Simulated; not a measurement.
# The perfect GaP wire along [110], 36 atoms a period, H-terminated

Wanted: the relaxed geometry and the bands of the GaP wire along [110], 36 atoms a period, H-terminated.

Main program and level: unnamed code; DFT PBE, plane waves, PAW; relaxation of a wire's period; PAW set soft_1, in the first sound run; inputs show where later runs differ.

## Step 1: Starting point

The cell holds 56 atoms: 20 H, 18 Ga and 18 P. Its edges and angles: a = 23.690 Å, b = 23.017 Å, c = 3.896 Å, α = 90.0°, β = 90.0°, γ = 90.0°. Vacuum lies along a and b. The structure's axis is c.

## Step 2: Relaxing the period

Band widths follow the bond lengths, so the wire is relaxed first. The atoms and the third cell vector are free; the box across stays fixed as vacuum. A Fermi-Dirac smearing is set since the result may be a metal. The pressure printed is a third of the stress's trace over the whole box, vacuum included; only the stress along the axis is relaxed.

File input.yaml:

```yaml
crystal:
  lattice:
    - [23.69, 0.0, 0.0]
    - [0.0, 23.017, 0.0]
    - [0.0, 0.0, 3.8961583643]
  atoms:
    - { symbol: H, position: [0.198011712, 0.401626517, 0.0] }
    - { symbol: Ga, position: [0.236517977, 0.457674855, 0.0] }
    - { symbol: P, position: [0.41095867, 0.203765243, 0.0] }
    - { symbol: P, position: [0.41095867, 0.373038318, 0.0] }
    - { symbol: H, position: [0.430599302, 0.852269343, 0.0] }
    - { symbol: H, position: [0.445809277, 0.15303795, 0.0] }
    - { symbol: Ga, position: [0.469105567, 0.28840178, 0.0] }
    - { symbol: Ga, position: [0.469105567, 0.457674855, 0.0] }
    - { symbol: P, position: [0.643546259, 0.203765243, 0.0] }
    - { symbol: P, position: [0.643546259, 0.373038318, 0.0] }
    - { symbol: H, position: [0.678396867, 0.15303795, 0.0] }
    - { symbol: Ga, position: [0.701693157, 0.28840178, 0.0] }
    - { symbol: Ga, position: [0.701693157, 0.457674855, 0.0] }
    - { symbol: H, position: [0.856493217, 0.542311393, 0.168888049] }
    - { symbol: H, position: [0.259814268, 0.28840178, 0.200322728] }
    - { symbol: H, position: [0.143520473, 0.542311393, 0.299677272] }
    - { symbol: H, position: [0.740199422, 0.28840178, 0.331111951] }
    - { symbol: P, position: [0.294664875, 0.28840178, 0.5] }
    - { symbol: P, position: [0.294664875, 0.62694793, 0.5] }
    - { symbol: P, position: [0.294664875, 0.457674855, 0.5] }
    - { symbol: H, position: [0.314305507, 0.147716905, 0.5] }
    - { symbol: H, position: [0.314305507, 0.767632806, 0.5] }
    - { symbol: Ga, position: [0.352811772, 0.203765243, 0.5] }
    - { symbol: Ga, position: [0.352811772, 0.373038318, 0.5] }
    - { symbol: Ga, position: [0.352811772, 0.542311393, 0.5] }
    - { symbol: Ga, position: [0.352811772, 0.711584468, 0.5] }
    - { symbol: P, position: [0.527252465, 0.28840178, 0.5] }
    - { symbol: P, position: [0.527252465, 0.62694793, 0.5] }
    - { symbol: P, position: [0.527252465, 0.457674855, 0.5] }
    - { symbol: P, position: [0.527252465, 0.796221005, 0.5] }
    - { symbol: H, position: [0.546893097, 0.147716905, 0.5] }
    - { symbol: H, position: [0.562103072, 0.846948298, 0.5] }
    - { symbol: Ga, position: [0.585399362, 0.203765243, 0.5] }
    - { symbol: Ga, position: [0.585399362, 0.373038318, 0.5] }
    - { symbol: Ga, position: [0.585399362, 0.542311393, 0.5] }
    - { symbol: Ga, position: [0.585399362, 0.711584468, 0.5] }
    - { symbol: P, position: [0.759840054, 0.62694793, 0.5] }
    - { symbol: P, position: [0.759840054, 0.457674855, 0.5] }
    - { symbol: H, position: [0.794690661, 0.677675224, 0.5] }
    - { symbol: H, position: [0.794690661, 0.406947562, 0.5] }
    - { symbol: Ga, position: [0.817986952, 0.542311393, 0.5] }
    - { symbol: H, position: [0.740199422, 0.28840178, 0.668888049] }
    - { symbol: H, position: [0.143520473, 0.542311393, 0.700322728] }
    - { symbol: H, position: [0.259814268, 0.28840178, 0.799677272] }
    - { symbol: H, position: [0.856493217, 0.542311393, 0.831111951] }
    - { symbol: P, position: [0.17837108, 0.542311393, 0.0] }
    - { symbol: H, position: [0.198011712, 0.682996268, 0.0] }
    - { symbol: Ga, position: [0.236517977, 0.62694793, 0.0] }
    - { symbol: P, position: [0.41095867, 0.542311393, 0.0] }
    - { symbol: P, position: [0.41095867, 0.711584468, 0.0] }
    - { symbol: Ga, position: [0.469105567, 0.62694793, 0.0] }
    - { symbol: Ga, position: [0.469105567, 0.796221005, 0.0] }
    - { symbol: P, position: [0.643546259, 0.542311393, 0.0] }
    - { symbol: P, position: [0.643546259, 0.711584468, 0.0] }
    - { symbol: H, position: [0.678396867, 0.762311761, 0.0] }
    - { symbol: Ga, position: [0.701693157, 0.62694793, 0.0] }
kpoints:
  mp_grid: { grid: [1, 1, 21] }
scf:
  occupations: { method: fermi_dirac, width: 0.05 }
hamiltonian:
  xc: pbe
  pseudopotentials: { kind: paw, paw: { folder: soft_1 } }
relax:
  cell: { fix: [a, b, alpha, beta, gamma] }
  max_steps: 45
  f_tol: 0.03
```

Run with:

```bash
dft run input.yaml --threads 16 --pin off --max-ram 61440MiB --backend cuda --events-out ev --progress --plain --runs-dir out --max-vram 78GiB
```

Numbers of over 12 decimals in the logs are rounded to 6 here.

Log:

```text
Engine: dft, aarch64-unknown-linux-gnu
Pseudopotentials: kind: paw
Pseudopotential: H, paw, valence charge 1, recommended cutoff 420 eV (normal), soft_1/H.paw
Pseudopotential: Ga, paw, valence charge 13, recommended cutoff 420 eV (normal), soft_1/Ga.paw
Pseudopotential: P, paw, valence charge 5, recommended cutoff 420 eV (normal), soft_1/P.paw
Functional definition: PBE
  parameter kappa = 0.804
  parameter beta = 0.066725
  exchange = pbe_x(kappa = kappa, mu = beta*pi^2/3)
  correlation = pbe_c(beta = beta)
[...]
Crystal: 56 atoms, lattice volume = 2124.469 Å³
Basis set: ecut = 420 eV, 41675 PW (Γ), exchange–correlation on 320×320×54 points (8 copies of the dense FFT grid, shifted against one another)
Bands: 228, of which v1, the nominal top of the filled ones, is band 172 counted from 1 (171 counted from 0)
Symmetry: 2 space group operations
Space group: Pm (ITA 6), of the structure as read, at distance tolerance 1.3e-4 Å
k-points: 11 of 21
Non-local potential: H, projectors of the file, l = 0: 2, l = 1: 1
Non-local potential: Ga, projectors of the file, l = 0: 2, l = 1: 2, l = 2: 3, l = 3: 1
Non-local potential: P, projectors of the file, l = 0: 2, l = 1: 2, l = 2: 1
PAW form: soft (Blöchl's): semilocal exchange-correlation on the pseudo side does not see the compensation charge
PAW one-centre angular grid: H, 110 points (default); XC on 64 Gauss nodes
PAW one-centre angular grid: Ga, 590 points (default); XC on 64 Gauss nodes
PAW one-centre angular grid: P, 110 points (default); XC on 64 Gauss nodes
Initial density: superposition of atomic densities (neutral atoms: chi_scale 0, normalization atom)
Initial wavefunctions: pseudopotential atomic-orbital guess
[...]
Functional: x = pbe(κ = 0.804, μ = 0.219515), c = pbe(β = 0.066725)
SCF iter   1: F=—  HF=-82031.501952 eV  |F-HF|=—  |Δ(HF+E_count)|=         —  Δρ=3.87e-2  dr2=3.36e1  ethr=3.10e-3  ⟨swp⟩=9.1  Hψ=12665  notcnv=0  defer=188
preconditioner: auto → Resta (q_TF=auto, 2.014 Å⁻¹)  ε∞=2.2  [insulator: Δε(μ)=1.949 eV  Ē_g=13.709 eV  σ=0.050 eV  W_gap=1.00  n_scr=306 (ndim 8)  ℏωp=14.9 eV  f_vac=0.517  D(μ)=0.00/eV (n_scr^D=0)  ε∞_Penn≈2.2  vacuum switching on, ρ_ref=1.4e-2 e/Å³]
SCF iter   2: F=—  HF=-82023.366772 eV  |F-HF|=—  |Δ(HF+E_count)|=    8.14e0  Δρ=1.82e-2  dr2=1.00e1  ethr=3.10e-3  ⟨swp⟩=4.1  Hψ=5547  notcnv=0  defer=514
preconditioner: auto → LDOS  [metal: Δε(μ)=0.022 eV  Ē_g=14.037 eV  σ=0.050 eV  W_gap=0.11  n_scr=306 (ndim 8)  ℏωp=14.9 eV  f_vac=0.529  D(μ)=4.31/eV (n_scr^D=16)  β→1.0]
SCF iter   3: F=—  HF=-82022.783853 eV  |F-HF|=—  |Δ(HF+E_count)|=   5.83e-1  Δρ=5.71e-3  dr2=5.06e0  ethr=2.92e-3  ⟨swp⟩=3.4  Hψ=4400  notcnv=0  defer=416
[...]
SCF iter  15: F=-82021.848224 eV  HF=-82021.848224 eV  |F-HF|=1.29e-7  |Δ(HF+E_count)|=   3.27e-7  Δρ=1.14e-6  dr2=5.55e-8  ethr=2.91e-11  ⟨swp⟩=5.0  Hψ=7542  notcnv=0
SCF 1 converged in 15 iterations: F = -82021.848224 eV  dr2 = 5.55e-8
  greatest PAW one-centre occupation: 0.994 electrons in one spin orbital (limit 2), on the Ga atom at site 47 (counted from 0), in its partial waves of l = 2
relax step   1: F+E_penalty+E_count = -82021.84822408 eV  Δ(F+E_penalty+E_count) = +0.000e0 eV  max|allowed force component| = 1.261e0 eV/Å  Δτ_max = 0.0000 Å  P = +0.168 GPa  Ω = 2124.469 Å³  fix = [a, b, alpha, beta, gamma]  reactions: a -0.067, b -0.160 GPa; gamma -0.005 GPa/rad  (15 SCF iters, dr2 threshold 1.00e-7 eV, accepted)
[...]
Crystal: 56 atoms, lattice volume = 2165.602 Å³
Basis set: ecut = 420 eV, 42447 PW (Γ), exchange–correlation on 320×320×54 points (8 copies of the dense FFT grid, shifted against one another)
[...]
iter 1 solved again at ethr=3.45e-4 eV; its pass at ethr=3.10e-3 eV (dr2=1.19e0 eV) is discarded
[...]
SCF iter   9: F=-82023.028804 eV  HF=-82023.028804 eV  |F-HF|=1.65e-7  |Δ(HF+E_count)|=   3.18e-6  Δρ=4.27e-6  dr2=8.97e-7  ethr=1.63e-9  ⟨swp⟩=5.0  Hψ=7508  notcnv=0
SCF 2 converged in 9 iterations: F = -82023.028804 eV  dr2 = 8.97e-7
  greatest PAW one-centre occupation: 0.995 electrons in one spin orbital (limit 2), on the Ga atom at site 22 (counted from 0), in its partial waves of l = 2
relax step   2: F+E_penalty+E_count = -82023.02880382 eV  Δ(F+E_penalty+E_count) = -1.181e0 eV  max|allowed force component| = 6.524e-1 eV/Å  Δτ_max = 0.1947 Å  P = -0.091 GPa  Ω = 2165.602 Å³  energy of the carried Pulay correction = -6.001e-3 eV  fix = [a, b, alpha, beta, gamma]  reactions: a -0.264, b +0.028 GPa; gamma +0.089 GPa/rad  (9 SCF iters, dr2 threshold 5.60e-6 eV, accepted)
[...]
relax step   3: F+E_penalty+E_count = -82023.11864175 eV  Δ(F+E_penalty+E_count) = -8.984e-2 eV  max|allowed force component| = 2.692e-1 eV/Å  Δτ_max = 0.0829 Å  P = -0.046 GPa  Ω = 2173.556 Å³  energy of the carried Pulay correction = -7.148e-3 eV  fix = [a, b, alpha, beta, gamma]  reactions: a -0.050, b -0.018 GPa; gamma -0.005 GPa/rad  (7 SCF iters, dr2 threshold 5.60e-6 eV, accepted)
[...]
relax step   4: F+E_penalty+E_count = -82023.12847540 eV  Δ(F+E_penalty+E_count) = -9.834e-3 eV  max|allowed force component| = 1.784e-1 eV/Å  Δτ_max = 0.0803 Å  P = +0.031 GPa  Ω = 2170.231 Å³  energy of the carried Pulay correction = -6.669e-3 eV  fix = [a, b, alpha, beta, gamma]  reactions: a -0.007, b +0.032 GPa; gamma +0.001 GPa/rad  (7 SCF iters, dr2 threshold 4.53e-6 eV, accepted)
[...]
relax step   5: F+E_penalty+E_count = -82023.13298574 eV  Δ(F+E_penalty+E_count) = -4.510e-3 eV  max|allowed force component| = 9.633e-2 eV/Å  Δτ_max = 0.0498 Å  P = -0.007 GPa  Ω = 2174.059 Å³  energy of the carried Pulay correction = -7.220e-3 eV  fix = [a, b, alpha, beta, gamma]  reactions: a +0.001, b -0.011 GPa; gamma -0.006 GPa/rad  (7 SCF iters, dr2 threshold 1.99e-6 eV, accepted)
[...]
relax step   6: F+E_penalty+E_count = -82023.13664218 eV  Δ(F+E_penalty+E_count) = -3.656e-3 eV  max|allowed force component| = 8.344e-3 eV/Å  Δτ_max = 0.0192 Å  P = -0.004 GPa  Ω = 2173.158 Å³  energy of the carried Pulay correction = -7.091e-3 eV  fix = [a, b, alpha, beta, gamma]  reactions: a -0.007, b -0.003 GPa; gamma -0.003 GPa/rad  (7 SCF iters, dr2 threshold 5.80e-7 eV, accepted)
[...]
relax step   7: F+E_penalty+E_count = -82023.14427766 eV  Δ(F+E_penalty+E_count) = -7.635e-3 eV  max|allowed force component| = 8.339e-3 eV/Å  Δτ_max = 0.0000 Å  P = -0.003 GPa  Ω = 2173.158 Å³  fix = [a, b, alpha, beta, gamma]  reactions: a -0.006, b -0.002 GPa; gamma -0.003 GPa/rad  stress off target by 2.95e-4 GPa on what of the cell is left free  SCF on the basis re-selected at this cell (its energy is not comparable with the rows above)  (8 SCF iters)
[...]
- [0, 0, 3.985451]
  atoms:
    - { symbol: H, position: [0.199621, 0.397167, -2.9669223179863153e-18] }
    - { symbol: Ga, position: [0.239571, 0.451541, -4.0648478569772166e-18] }
    - { symbol: P, position: [0.409584, 0.207964, 2.712016429801884e-18] }
    - { symbol: P, position: [0.412665, 0.374211, 7.2742152238192115e-19] }
    - { symbol: H, position: [0.430949, 0.857395, 3.3199800052229227e-18] }
    - { symbol: H, position: [0.445094, 0.158070, 3.2582167619710024e-18] }
    - { symbol: Ga, position: [0.472810, 0.290501, 1.3349177215081586e-18] }
    - { symbol: Ga, position: [0.470445, 0.460350, 1.7125903303375168e-18] }
    - { symbol: P, position: [0.639405, 0.210282, 4.2324256269711114e-18] }
    - { symbol: P, position: [0.642642, 0.370307, -1.8333228475836992e-18] }
    - { symbol: H, position: [0.671619, 0.157925, 3.1631895655919716e-18] }
    - { symbol: Ga, position: [0.707375, 0.288396, 0] }
    - { symbol: Ga, position: [0.698460, 0.455239, -1.6396180579367363e-18] }
    - { symbol: H, position: [0.858498, 0.540830, 0.172828] }
    - { symbol: H, position: [0.264482, 0.288707, 0.235637] }
    - { symbol: H, position: [0.149207, 0.540953, 0.264301] }
    - { symbol: H, position: [0.742402, 0.289095, 0.324369] }
    - { symbol: P, position: [0.304527, 0.288271, 0.500000] }
    - { symbol: P, position: [0.295680, 0.629471, 0.500000] }
    - { symbol: P, position: [0.295663, 0.459461, 0.500000] }
    - { symbol: H, position: [0.312690, 0.143455, 0.500000] }
    - { symbol: H, position: [0.313781, 0.771800, 0.500000] }
    - { symbol: Ga, position: [0.354285, 0.195967, 0.500000] }
    - { symbol: Ga, position: [0.357353, 0.379164, 0.500000] }
    - { symbol: Ga, position: [0.353458, 0.545450, 0.500000] }
    - { symbol: Ga, position: [0.352226, 0.716445, 0.500000] }
    - { symbol: P, position: [0.527866, 0.288114, 0.500000] }
    - { symbol: P, position: [0.525051, 0.626429, 0.500000] }
    - { symbol: P, position: [0.526660, 0.457453, 0.500000] }
    - { symbol: P, position: [0.522214, 0.792517, 0.500000] }
    - { symbol: H, position: [0.543816, 0.145483, 0.500000] }
    - { symbol: H, position: [0.558933, 0.841578, 0.500000] }
    - { symbol: Ga, position: [0.583714, 0.200232, 0.500000] }
    - { symbol: Ga, position: [0.586899, 0.372914, 0.500000] }
    - { symbol: Ga, position: [0.584100, 0.542255, 0.500000] }
    - { symbol: Ga, position: [0.582109, 0.710553, 0.500000] }
    - { symbol: P, position: [0.756847, 0.619098, 0.500000] }
    - { symbol: P, position: [0.754780, 0.462519, 0.500000] }
    - { symbol: H, position: [0.787964, 0.672103, 0.500000] }
    - { symbol: H, position: [0.785463, 0.409296, 0.500000] }
    - { symbol: Ga, position: [0.824475, 0.539024, 0.500000] }
    - { symbol: H, position: [0.742402, 0.289095, 0.675631] }
    - { symbol: H, position: [0.149207, 0.540953, 0.735699] }
    - { symbol: H, position: [0.264482, 0.288707, 0.764363] }
    - { symbol: H, position: [0.858498, 0.540830, 0.827172] }
    - { symbol: P, position: [0.189303, 0.542516, 0] }
    - { symbol: H, position: [0.195255, 0.685484, 1.589887491304363e-18] }
    - { symbol: Ga, position: [0.239707, 0.635349, 5.4682273376425476e-18] }
    - { symbol: P, position: [0.410339, 0.543602, 8.043251116486824e-19] }
    - { symbol: P, position: [0.409675, 0.712916, 8.311851311184377e-19] }
    - { symbol: Ga, position: [0.467500, 0.629316, 1.5112844177157874e-18] }
    - { symbol: Ga, position: [0.464651, 0.799035, 1.8035751102412966e-18] }
    - { symbol: P, position: [0.640955, 0.541302, -7.04333872562914e-19] }
    - { symbol: P, position: [0.639019, 0.706216, -3.56286171718487e-18] }
    - { symbol: H, position: [0.673331, 0.757079, -3.4740430746050895e-18] }
    - { symbol: Ga, position: [0.701005, 0.623588, -2.245510769299657e-18] }
```

It took 15 s on 1 × NVIDIA GB200 with 16 threads of Arm Neoverse V2, shared host; peak memory 1.6 GiB.

The steps of the relaxation:

| step | energy less that of the first step (eV) | largest force component (eV/Å) | pressure (GPa) | volume (Å³) |
| --- | --- | --- | --- | --- |
| 1 | 0.0000 | 1.2605 | 0.17 | 2124.47 |
| 2 | -1.1806 | 0.6524 | -0.09 | 2165.60 |
| 3 | -1.2704 | 0.2692 | -0.05 | 2173.56 |
| 4 | -1.2803 | 0.1784 | 0.03 | 2170.23 |
| 5 | -1.2848 | 0.0963 | -0.01 | 2174.06 |
| 6 | -1.2884 | 0.0083 | 0.00 | 2173.16 |
| 7 | -1.2961 | 0.0083 | 0.00 | 2173.16 |

The run keeps the 2 symmetry operations that it works with, so distortions that break them were not tested.

| cell as run | before | after | change |
| --- | --- | --- | --- |
| c (Å) | 3.896 | 3.985 | +2.3 % |

The atoms that moved most (Å, along periodic axes as changes of fractional coordinates times the final cell, across vacuum about the mean position):

| atom | dx | dy | dz | length |
| --- | --- | --- | --- | --- |
| P46 | 0.259 | 0.005 | 0.000 | 0.259 |
| P18 | 0.234 | -0.003 | 0.000 | 0.234 |
| H40 | -0.219 | 0.054 | 0.000 | 0.225 |
| Ga48 | 0.076 | 0.193 | 0.000 | 0.208 |
| H39 | -0.159 | -0.128 | 0.000 | 0.205 |
| H16 | 0.135 | -0.031 | -0.141 | 0.197 |
| H43 | 0.135 | -0.031 | 0.141 | 0.197 |
| H11 | -0.161 | 0.112 | 0.000 | 0.196 |

Numbers from this step:

| Item | Value |
| --- | --- |
| energy at zero smearing | -82023.1427 eV |
| cell length along the wire | 3.985 Å |

The cell's length comes to 3.985 Å with spin left out.

(Part 1 of 2 ends here.)

[Logs are printed without paths, hosts, clocks, repeated set-up lines and the standing remarks that a program may print on its own settings, such as how far it seeks lower states.]

[Hosts, paths, dates, database ids (printed as entryN), source tags and the programs' standing remarks are cut or masked in the printed files.]
